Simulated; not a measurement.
# The 1T-PbF2 bilayer (AA) between two gates, part 2 of 3

How do the bands of the 1T-PbF2 bilayer (AA) follow a displacement field between two gates?

Plane-wave DFT, PBE-D3(BJ), built-in PAW.

So far, gap on the k-mesh (eV): step 2 (relaxation) 3.06.

## (3) Gated layer, displacement field 0, start network

The slab is cut off from its images along the normal. Two sheets of opposite charge stand for the gates, so the stack stays neutral in a displacement field; barriers ahead of the sheets keep electrons from leaking to them. The uncharged case sets the zero.

The cell differs from the one that the last finished run ended in (c 45.815 → 43.666 Å).

input.yaml

```yaml
crystal:
  lattice:
    - [3.9590663443, 0.0, 0.0]
    - [-1.9795331721, 3.4286520294, 0.0]
    - [0.0, 0.0, 43.6659843958]
  atoms:
    - { symbol: F, position: [0.6666666667, 0.3333333333, 0.428250966] }
    - { symbol: Pb, position: [0.0, 0.0, 0.4514570789] }
    - { symbol: F, position: [0.3333333333, 0.6666666667, 0.4746292899] }
    - { symbol: F, position: [0.6666666667, 0.3333333333, 0.5253707101] }
    - { symbol: Pb, position: [0.0, 0.0, 0.5485429211] }
    - { symbol: F, position: [0.3333333333, 0.6666666667, 0.571749034] }
  periodic: [true, true, false]
  symmetry: { detect: true }
kpoints:
  mp_grid: { grid: [30, 30, 1] }
  band_path:
    path: [[0, 0, 0], [0.5, 0, 0], [0.33333333, 0.33333333, 0], [0, 0, 0]]
    npoints: 16
hamiltonian:
  xc: pbe
  dispersion: d3bj
scf:
  occupations: { method: fermi_dirac, width: 0.05 }
  convergence: { dr2_threshold: 1.0e-10 }
output:
  forces: true
  eigenvalues: true
  dos: { projected: true, e_range: [-3, 3], de: 0.01 }
  write_potential: true
  write_density: true
  volumetric_format: npy
  elf: true
external_charges:
  - { charge: 0, barrier: 10, axis: 3, height: 27.466, sigma: 0.25 }
  - { charge: 0, barrier: 10, axis: 3, height: 16.2, sigma: 0.25 }
```

Launch:

```bash
$ dft run input.yaml --threads 4 --pin off --max-ram 6144MiB --backend cpu --events-out ev --progress --plain --runs-dir out
```

Numbers of over 12 decimals in the logs are rounded to 6 here.

What it wrote:

```text
[...]
Crystal: 6 atoms, lattice volume = 592.733 Å³
Basis set: ecut = 420 eV, 11701 PW (Γ), exchange–correlation on 54×54×600 points (8 copies of the dense FFT grid, shifted against one another)
Bands: 34, of which v1, the nominal top of the filled ones, is band 28 counted from 1 (27 counted from 0)
Symmetry: 12 space group operations
[...]
k-points: 91 of 900
[...]
SCF iter   1: F=—  HF=-27049.176988 eV  |F-HF|=—  |Δ(HF+E_count)|=         —  Δρ=1.05e-3  dr2=6.69e-3  ethr=1.77e-3  ⟨swp⟩=20.4  Hψ=24295  notcnv=0
[...]
SCF iter  10: F=-27049.176430 eV  HF=-27049.176430 eV  |F-HF|=1.24e-10  |Δ(HF+E_count)|=  7.49e-10  Δρ=2.52e-8  dr2=3.10e-12  ethr=1.00e-12  ⟨swp⟩=18.9  Hψ=27148  notcnv=0
SCF 1 converged in 10 iterations: F = -27049.176430 eV  dr2 = 3.10e-12
[...]
NSCF: frozen V_eff on 49 k-points
[...]
SCF converged after 10 iterations
Free energy (F): -27049.176430 eV
[...]
Internal energy: -27049.176430 eV  (E = F + TS)
E sigma→0 (E₀):  -27049.176430 eV
Fermi energy:    -5.353758 eV
[...]
--- Forces (eV/Å), atoms and charges each counted from 1 ---
  atom   1  F      0.00000000     0.00000000     0.01362010
  atom   2  Pb    -0.00000000    -0.00000000     0.00792122
  atom   3  F     -0.00000000    -0.00000000     0.00014759
  atom   4  F      0.00000000     0.00000000    -0.00014759
  atom   5  Pb     0.00000000     0.00000000    -0.00792122
  atom   6  F     -0.00000000    -0.00000000    -0.01362010
  external charge   1     0.00000000     0.00000000     0.02185349
  external charge   2     0.00000000     0.00000000    -0.02185487
  max |Σ_I F_I| component, the external charges' with the atoms': 1.38e-6 eV/Å
--- Band table (eV; the first three rows and the last of 91) ---
  k-point 0: bands = [... 24 lower, -9.1199, -8.7140, -8.5180, -8.0289, -3.8610, -2.8113, 0.5710, 0.5710, ... 2 higher]
  k-point 1: bands = [... 24 lower, -9.0588, -8.7090, -8.5008, -8.0243, -3.8453, -2.7953, 0.4872, 0.5765, ... 2 higher]
  k-point 2: bands = [... 24 lower, -8.9826, -8.6956, -8.4487, -8.0100, -3.7990, -2.7481, 0.2769, 0.4571, ... 2 higher]
  k-point 90: bands = [... 24 lower, -8.6205, -8.6205, -7.0042, -6.9353, -2.0450, -0.9478, -0.9478, -0.8231, ... 2 higher]
```

Wall time 50 s (4 threads of Intel Xeon Platinum 8488C (Sapphire Rapids), shared host); peak memory 2 GiB.

Reading the cycles: dr2 is the Hartree energy of the density residual (eV), the measure of convergence; HF is the Harris–Foulkes estimate of the energy, which meets the free energy F at convergence.

This step gave:

```
gap on the k-mesh                                                                   : 3.074 eV
gap along the path                                                                  : 3.074 eV
smallest direct gap along the path                                                  : 4.168 eV
gap, the smaller of path and mesh                                                   : 3.074 eV
potential beyond the upper barrier and gate, less the barrier, from the Fermi level : 5.353 eV
```

Running mean over a fixed 2.8 Å (it still follows the layers) of the planar mean; beyond a gate it holds the 10 eV model barrier. Table of electron's electrostatic potential energy less the Fermi level by z:

| z (Å) | electron's electrostatic potential energy less the Fermi level (eV) |
| --- | --- |
| 4 | 15.4 |
| 5 | 15.4 |
| 6 | 15.4 |
| 7 | 15.4 |
| 8 | 15.4 |
| 9 | 15.4 |
| 10 | 15.4 |
| 11 | 15.4 |
| 12 | 15.4 |
| 13 | 15.4 |
| 14 | 15.4 |
| 15 | 14.6 |
| 16 | 11.1 |
| 17 | 6.94 |
| 18 | 1.24 |
| 19 | -3.39 |
| 20 | -4.79 |
| 21 | -0.919 |
| 22 | 0.740 |
| 23 | -2.33 |
| 24 | -5.13 |
| 25 | -1.90 |
| 26 | 2.98 |
| 27 | 8.53 |
| 28 | 12.3 |
| 29 | 15.2 |
| 30 | 15.4 |
| 31 | 15.4 |
| 32 | 15.4 |
| 33 | 15.4 |
| 34 | 15.4 |
| 35 | 15.4 |
| 36 | 15.4 |
| 37 | 15.4 |
| 38 | 15.4 |
| 39 | 15.4 |
| 40 | 15.4 |

The density of states has structure finer than the step of the table below, so its rows give means over 0.2 eV, whole bins alone (the curve runs from -3 to 3 eV). Peaks (eV: height): -1.77: 10.5, 2.62: 4.39, 2.97: 3.20.

The density of states by energy, zero at the Fermi level of the run, which the smearing sets inside the gap; means over each step:

| energy (eV) | density of states (states/eV a cell) |
| --- | --- |
| -2.8 | 0.548 |
| -2.6 | 1.87 |
| -2.4 | 2.03 |
| -2.2 | 2.43 |
| -2.0 | 3.40 |
| -1.8 | 6.84 |
| -1.6 | 2.17 |
| -1.4 | 0 |
| -1.2 | 0 |
| -1.0 | 0 |
| -0.8 | 0 |
| -0.6 | 0 |
| -0.4 | 0 |
| -0.2 | 0 |
| 0.0 | 0 |
| 0.2 | 0 |
| 0.4 | 0 |
| 0.6 | 0 |
| 0.8 | 0 |
| 1.0 | 0 |
| 1.2 | 0 |
| 1.4 | 0.0195 |
| 1.6 | 0.548 |
| 1.8 | 0.620 |
| 2.0 | 0.720 |
| 2.2 | 0.876 |
| 2.4 | 1.19 |
| 2.6 | 2.80 |
| 2.8 | 2.17 |

Projected DOS per atom over height of the atomic layer and energy from the Fermi level. Layers: F Pb F F Pb F from below.

Values in states/eV, 22 rows by 6 columns, each cell a mean:
```
0.06 0.97 0.05 0.05 0.97 0.06
0.06 1.12 0.06 0.06 1.12 0.06
0.03 0.45 0.03 0.03 0.45 0.03
0.02 0.32 0.03 0.03 0.32 0.02
0.01 0.26 0.03 0.03 0.26 0.01
0.01 0.11 0.01 0.01 0.11 0.01
0.00 0.00 0.00 0.00 0.00 0.00
0.00 0.00 0.00 0.00 0.00 0.00
0.00 0.00 0.00 0.00 0.00 0.00
0.00 0.00 0.00 0.00 0.00 0.00
0.00 0.00 0.00 0.00 0.00 0.00
0.00 0.00 0.00 0.00 0.00 0.00
0.00 0.00 0.00 0.00 0.00 0.00
0.00 0.00 0.00 0.00 0.00 0.00
0.00 0.00 0.00 0.00 0.00 0.00
0.00 0.00 0.00 0.00 0.00 0.00
0.08 0.07 0.08 0.08 0.07 0.08
1.10 0.94 1.15 1.15 0.94 1.10
0.56 0.42 0.56 0.56 0.42 0.56
0.40 0.26 0.41 0.41 0.26 0.40
0.28 0.18 0.41 0.41 0.18 0.28
0.14 0.05 0.08 0.08 0.05 0.14
```
Columns: height of the atomic layer (Å) from 18.7 to 25.0 (not evenly spaced); rows upwards: energy from the Fermi level (eV) from -2.98 to 2.97.

Electronic bands along the path, in eV, zero at the Fermi level of the run, which the smearing sets inside the gap:

| point | band 25 | band 26 | band 27 | band 28 | band 29 | band 30 | band 31 | band 32 |
| --- | --- | --- | --- | --- | --- | --- | --- | --- |
| Γ | -3.77 | -3.36 | -3.16 | -2.68 | 1.49 | 2.54 | 5.92 | 5.92 |
| halfway | -3.43 | -3.28 | -2.41 | -2.31 | 2.17 | 3.22 | 4.14 | 4.61 |
| M | -3.41 | -3.35 | -1.79 | -1.77 | 2.62 | 2.95 | 4.05 | 4.49 |
| halfway | -3.31 | -3.31 | -1.71 | -1.69 | 2.96 | 3.40 | 4.13 | 4.52 |
| K | -3.27 | -3.27 | -1.65 | -1.58 | 3.31 | 4.41 | 4.41 | 4.53 |
| halfway | -3.38 | -3.27 | -2.22 | -2.20 | 2.39 | 3.47 | 3.94 | 4.47 |
| Γ | -3.77 | -3.36 | -3.16 | -2.68 | 1.49 | 2.54 | 5.92 | 5.92 |

ELF in the ca plane at fractional y = 0.000, with atoms of Pb within 0.2 Å of it. It is the smooth field of the valence electrons, not physical close to the nuclei.

Ten even steps from '0' (0.00) to '9' (0.45), each cell a mean:
```
00000000000000000014894016972015893028962000
00000000000000000001589789731002699789630000
00000000000000000001135775210001246764210000
00000000000000000123321111221002221212232100
00000000000000000135652012552014641013664210
00000000000000000134531112441003431112553200
00000000000000000011113442110001123432111000
00000000000000000001258998520001369997410000
00000000000000000003697348951004796359841000
00000000000000000015893005972016981017973000
```
Columns run along c (16.0 Å, from fractional 0.26 to 0.62 of the cell), rows up along a (4.0 Å). Atoms in or near the plane, at fractional coordinates: Pb at (0.45, 0.00), Pb at (0.55, 0.00).

Valence density in the ca plane at fractional y = 0.000, with atoms of Pb within 0.2 Å of it. It is the smooth field of the valence electrons, not physical close to the nuclei.

Values in units of 1e0 e/Å³, 6 rows by 16 columns, each cell a mean:
```
0.0 0.0 0.0 0.0 0.0 0.0 0.0 0.4 4.3 1.3 0.0 0.1 3.3 2.5 0.1 0.0
0.0 0.0 0.0 0.0 0.0 0.0 0.0 0.1 0.5 0.2 0.0 0.1 0.4 0.4 0.0 0.0
0.0 0.0 0.0 0.0 0.0 0.0 0.0 0.1 0.1 0.1 0.0 0.1 0.1 0.1 0.1 0.0
0.0 0.0 0.0 0.0 0.0 0.0 0.0 0.1 0.1 0.1 0.0 0.1 0.1 0.1 0.1 0.0
0.0 0.0 0.0 0.0 0.0 0.0 0.0 0.2 1.1 0.4 0.0 0.1 0.9 0.7 0.0 0.0
0.0 0.0 0.0 0.0 0.0 0.0 0.0 0.5 5.9 1.7 0.0 0.2 4.5 3.4 0.1 0.0
```
Columns run along c (16.0 Å, from fractional 0.26 to 0.62 of the cell), rows up along a (4.0 Å). Atoms in or near the plane, at fractional coordinates: Pb at (0.45, 0.00), Pb at (0.55, 0.00).

Electrostatic potential energy in the ca plane at fractional y = 0.000, with atoms of Pb within 0.2 Å of it. With pseudopotentials it is smooth inside the atoms' cores, unlike the true potential.

Ten even steps from '0' (-45 eV) to '9' (10 eV), each cell a mean:
```
99999999999999888777620110367777500100577788
99999999999999888877651002577777630003677788
99999999999999888887776556777877765556777888
99999999999999888888777777778888777777788888
99999999999999888888877777888888877777888888
99999999999999888888877777788888777777888888
99999999999999888887777667778887776667778888
99999999999999888877763224677777753235777888
99999999999999888877630000467777610001577788
99999999999999888777610220267777501210477788
```
Columns run along c (16.0 Å, from fractional 0.26 to 0.62 of the cell; values clipped at the 3rd and 97th percentile), rows up along a (4.0 Å). Atoms in or near the plane, at fractional coordinates: Pb at (0.45, 0.00), Pb at (0.55, 0.00).

The gap, the smaller of path and mesh, is 3.074 eV.

## (4) Gated layer, displacement field 0.543 V/nm

Changes to input.yaml since step 3:

```diff
@@ -28,3 +28,2 @@
   eigenvalues: true
-  dos: { projected: true, e_range: [-3, 3], de: 0.01 }
   write_potential: true
@@ -32,5 +31,6 @@
   volumetric_format: npy
-  elf: true
 external_charges:
   - { charge: 0, barrier: 10, axis: 3, height: 27.466, sigma: 0.25 }
+  - { charge: -0.004072, axis: 3, height: 28.966, sigma: 0.33 }
   - { charge: 0, barrier: 10, axis: 3, height: 16.2, sigma: 0.25 }
+  - { charge: 0.004072, axis: 3, height: 14.7, sigma: 0.33 }
```

What it wrote:

```text
[...]
Crystal: 6 atoms, lattice volume = 592.733 Å³
Basis set: ecut = 420 eV, 11701 PW (Γ), exchange–correlation on 54×54×600 points (8 copies of the dense FFT grid, shifted against one another)
Bands: 34, of which v1, the nominal top of the filled ones, is band 28 counted from 1 (27 counted from 0)
Symmetry: 6 space group operations
k-points: 91 of 900 (time reversal used)
[...]
SCF iter   1: F=—  HF=-27053.645211 eV  |F-HF|=—  |Δ(HF+E_count)|=         —  Δρ=4.81e-2  dr2=1.44e1  ethr=3.10e-3  ⟨swp⟩=19.9  Hψ=23613  notcnv=0
[...]
SCF iter  15: F=-27049.175459 eV  HF=-27049.175459 eV  |F-HF|=1.89e-10  |Δ(HF+E_count)|=  2.58e-10  Δρ=4.44e-8  dr2=5.03e-12  ethr=1.00e-12  ⟨swp⟩=9.9  Hψ=22412  notcnv=0
SCF 1 converged in 15 iterations: F = -27049.175459 eV  dr2 = 5.03e-12
[...]
SCF converged after 15 iterations
Free energy (F): -27049.175459 eV
[...]
Internal energy: -27049.175459 eV  (E = F + TS)
E sigma→0 (E₀):  -27049.175459 eV
Fermi energy:    -5.346548 eV
[...]
--- Forces (eV/Å), atoms and charges each counted from 1 ---
  atom   1  F      0.00000000     0.00000000    -0.00538480
  atom   2  Pb    -0.00000000    -0.00000000     0.04549669
  atom   3  F     -0.00000000    -0.00000000    -0.01799696
  atom   4  F      0.00000000     0.00000000    -0.01834334
  atom   5  Pb     0.00000000     0.00000000     0.02962529
  atom   6  F     -0.00000000    -0.00000000    -0.03255722
  external charge   1     0.00000000     0.00000000     0.02143917
  external charge   2     0.00000000     0.00000000    -0.00011073
  external charge   3     0.00000000     0.00000000    -0.02227858
  external charge   4     0.00000000     0.00000000     0.00011030
  max |Σ_I F_I| component, the external charges' with the atoms': 1.72e-7 eV/Å
--- Band table (eV; the first three rows and the last of 91) ---
  k-point 0: bands = [... 24 lower, -9.1005, -8.7227, -8.5097, -8.0265, -3.8632, -2.8095, 0.5504, 0.5504, ... 2 higher]
  k-point 1: bands = [... 24 lower, -9.0535, -8.7163, -8.4937, -8.0217, -3.8475, -2.7935, 0.4709, 0.5559, ... 2 higher]
  k-point 2: bands = [... 24 lower, -8.9820, -8.6992, -8.4447, -8.0070, -3.8013, -2.7463, 0.2658, 0.4679, ... 2 higher]
  k-point 90: bands = [... 24 lower, -8.6187, -8.6024, -7.0265, -6.9132, -2.0468, -0.9633, -0.9481, -0.8217, ... 2 higher]
```

Run time: 62 s. Hardware: 4 threads; peak memory 1.7 GiB.

This step gave:

```
gap on the k-mesh                                                                   : 3.050 eV
gap along the path                                                                  : 3.050 eV
smallest direct gap along the path                                                  : 4.163 eV
gap, the smaller of path and mesh                                                   : 3.050 eV
potential beyond the upper barrier and gate, less the barrier, from the Fermi level : 5.595 eV
```

Electronic bands along the path, in eV, zero at the Fermi level of the run, which the smearing sets inside the gap:

| point | band 25 | band 26 | band 27 | band 28 | band 29 | band 30 | band 31 | band 32 |
| --- | --- | --- | --- | --- | --- | --- | --- | --- |
| Γ | -3.75 | -3.38 | -3.16 | -2.68 | 1.48 | 2.54 | 5.90 | 5.90 |
| halfway | -3.45 | -3.28 | -2.43 | -2.30 | 2.16 | 3.21 | 4.13 | 4.60 |
| M | -3.43 | -3.34 | -1.83 | -1.74 | 2.61 | 2.95 | 4.04 | 4.49 |
| halfway | -3.31 | -3.30 | -1.76 | -1.66 | 2.95 | 3.40 | 4.12 | 4.52 |
| K | -3.27 | -3.26 | -1.68 | -1.57 | 3.30 | 4.38 | 4.40 | 4.52 |
| halfway | -3.38 | -3.27 | -2.26 | -2.17 | 2.38 | 3.46 | 3.93 | 4.47 |
| Γ | -3.75 | -3.38 | -3.16 | -2.68 | 1.48 | 2.54 | 5.90 | 5.90 |

The gap, the smaller of path and mesh, is 3.050 eV.

## (5) Gated layer, displacement field 1.09 V/nm

Changes to input.yaml since step 4:

```diff
@@ -33,4 +33,4 @@
   - { charge: 0, barrier: 10, axis: 3, height: 27.466, sigma: 0.25 }
-  - { charge: -0.004072, axis: 3, height: 28.966, sigma: 0.33 }
+  - { charge: -0.008145, axis: 3, height: 28.966, sigma: 0.33 }
   - { charge: 0, barrier: 10, axis: 3, height: 16.2, sigma: 0.25 }
-  - { charge: 0.004072, axis: 3, height: 14.7, sigma: 0.33 }
+  - { charge: 0.008145, axis: 3, height: 14.7, sigma: 0.33 }
```

What it wrote:

```text
[...]
Crystal: 6 atoms, lattice volume = 592.733 Å³
Basis set: ecut = 420 eV, 11701 PW (Γ), exchange–correlation on 54×54×600 points (8 copies of the dense FFT grid, shifted against one another)
Bands: 34, of which v1, the nominal top of the filled ones, is band 28 counted from 1 (27 counted from 0)
Symmetry: 6 space group operations
k-points: 91 of 900 (time reversal used)
[...]
--- Band table (eV; the first three rows and the last of 91) ---
  k-point 0: bands = [... 24 lower, -9.0612, -8.7453, -8.4883, -8.0190, -3.8699, -2.8039, 0.5117, 0.5117, ... 2 higher]
  k-point 1: bands = [... 24 lower, -9.0351, -8.7356, -8.4750, -8.0139, -3.8542, -2.7879, 0.4360, 0.5172, ... 2 higher]
  k-point 2: bands = [... 24 lower, -8.9787, -8.7091, -8.4333, -7.9979, -3.8079, -2.7407, 0.2380, 0.4948, ... 2 higher]
  k-point 90: bands = [... 24 lower, -8.6014, -8.5690, -7.0664, -6.8737, -2.0522, -0.9904, -0.9641, -0.8174, ... 2 higher]
[key lines of the parts left out:]
SCF converged after 14 iterations
Free energy (F): -27049.172545 eV
Fermi energy:    -5.331493 eV
```

Run time: 60 s. Hardware: 4 threads; peak memory 1.7 GiB.

Electronic bands along the path, in eV, zero at the Fermi level of the run, which the smearing sets inside the gap:

| point | band 25 | band 26 | band 27 | band 28 | band 29 | band 30 | band 31 | band 32 |
| --- | --- | --- | --- | --- | --- | --- | --- | --- |
| Γ | -3.73 | -3.41 | -3.16 | -2.69 | 1.46 | 2.53 | 5.84 | 5.84 |
| halfway | -3.47 | -3.27 | -2.48 | -2.28 | 2.14 | 3.20 | 4.11 | 4.60 |
| M | -3.44 | -3.32 | -1.89 | -1.71 | 2.58 | 2.94 | 4.02 | 4.49 |
| halfway | -3.31 | -3.27 | -1.81 | -1.63 | 2.93 | 3.38 | 4.10 | 4.51 |
| K | -3.27 | -3.24 | -1.73 | -1.54 | 3.28 | 4.34 | 4.37 | 4.51 |
| halfway | -3.38 | -3.26 | -2.32 | -2.14 | 2.36 | 3.45 | 3.91 | 4.46 |
| Γ | -3.73 | -3.41 | -3.16 | -2.69 | 1.46 | 2.53 | 5.84 | 5.84 |

The gap, the smaller of path and mesh, is 3.004 eV.

## (6) Gated layer, displacement field 2.17 V/nm

Changes to input.yaml since step 5:

```diff
@@ -28,2 +28,3 @@
   eigenvalues: true
+  dos: { projected: true, e_range: [-3, 3], de: 0.01 }
   write_potential: true
@@ -31,6 +32,7 @@
   volumetric_format: npy
+  elf: true
 external_charges:
   - { charge: 0, barrier: 10, axis: 3, height: 27.466, sigma: 0.25 }
-  - { charge: -0.008145, axis: 3, height: 28.966, sigma: 0.33 }
+  - { charge: -0.016289, axis: 3, height: 28.966, sigma: 0.33 }
   - { charge: 0, barrier: 10, axis: 3, height: 16.2, sigma: 0.25 }
-  - { charge: 0.008145, axis: 3, height: 14.7, sigma: 0.33 }
+  - { charge: 0.016289, axis: 3, height: 14.7, sigma: 0.33 }
```

What it wrote:

```text
[...]
Crystal: 6 atoms, lattice volume = 592.733 Å³
Basis set: ecut = 420 eV, 11701 PW (Γ), exchange–correlation on 54×54×600 points (8 copies of the dense FFT grid, shifted against one another)
Bands: 34, of which v1, the nominal top of the filled ones, is band 28 counted from 1 (27 counted from 0)
Symmetry: 6 space group operations
k-points: 91 of 900 (time reversal used)
[...]
--- Band table (eV; the first three rows and the last of 91) ---
  k-point 0: bands = [... 24 lower, -8.9674, -8.8096, -8.4287, -7.9896, -3.8959, -2.7824, 0.4248, 0.4248, ... 2 higher]
  k-point 1: bands = [... 24 lower, -8.9556, -8.7908, -8.4206, -7.9831, -3.8802, -2.7664, 0.3515, 0.4302, ... 2 higher]
  k-point 2: bands = [... 24 lower, -8.9280, -8.7394, -8.3955, -7.9630, -3.8340, -2.7193, 0.1608, 0.4462, ... 2 higher]
  k-point 90: bands = [... 24 lower, -8.5456, -8.4811, -7.1539, -6.7877, -2.0735, -1.0629, -1.0259, -0.8006, ... 2 higher]
[key lines of the parts left out:]
SCF converged after 15 iterations
Free energy (F): -27049.160893 eV
Fermi energy:    -5.301440 eV
```

Run time: 62 s. Hardware: 4 threads; peak memory 1.8 GiB.

The gap, the smaller of path and mesh, is 2.892 eV.

(Continued in part 3 of 3.)

[Logs are printed without paths, hosts, clocks, repeated set-up lines and the standing remarks that a program may print on its own settings, such as how far it seeks lower states.]

[Hosts, paths, dates, database ids (printed as entryN), source tags and the programs' standing remarks are cut or masked in the printed files.]

[Maps of the electrostatic potential energy from the program leave out the sawtooth potential of an applied field or a dipole correction, so their vacuum need not be flat; planar profiles and work functions include it.]

[The density of states shown here was stored with 400 of the rows of the run's finer table, so its peaks can read low, often by over a quarter, or be missed, and its means over a window can be off by a tenth or more.]
